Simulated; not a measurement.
# Calculated records

## Nb(100) / 5.25 Å vacuum / Nb(100) under bias

The cell holds 30 atoms: 30 Nb. Its edges and angles: a = 3.306 Å, b = 3.306 Å, c = 65.538 Å, α = 90.0°, β = 90.0°, γ = 90.0°. It derives from Nb. Regions: left lead, 15 atoms (15 Nb); right lead, 15 atoms (15 Nb). Vacuum lies along c.

```yaml
method: plane-wave DFT, PBE, PAW files; density and current solved under bias between two reservoirs (Landauer), atoms on ideal sites; PAW set soft_1 (and 2 further levels or steps)
program: unnamed code
settings_of_one_run: cutoff 420 eV, 6×6×1 k-mesh, Fermi-Dirac occupations, smearing width 0.1 eV, left face Nb(100), right face Nb(100), gap 5.25 A, plane to plane, PAW set soft 1
cost: 2 runs, 2.1 h in all on 4 threads of Arm Neoverse V1, shared host (the runs of this entry)
notes: The program’s warnings: xc potential rough in thin density.
conductance_at_0_v: 1.5e14 S/m²
current_density_at_0p3_v: 4.30e13 A/m²
current_density_at_0p6_v: 6.34e13 A/m²
current_density_at_1_v: 8.18e13 A/m²
current_density_at_1p5_v: 9.85e13 A/m²
current_density_at_2_v: 1.06e14 A/m²
voltage_drop_at_2_v: 1.91 V
```

The junction passes 1.1e14 A/m² at 2 V and has a conductance of 1.5e14 S/m² at 0 V. With 0.21 G0 per surface cell the junction lies between tunnelling and contact.

[Logs are printed without paths, hosts, clocks, repeated set-up lines and the standing remarks that a program may print on its own settings, such as how far it seeks lower states.]

[Hosts, paths, dates, database ids (printed as entryN), source tags and the programs' standing remarks are cut or masked in the printed files.]
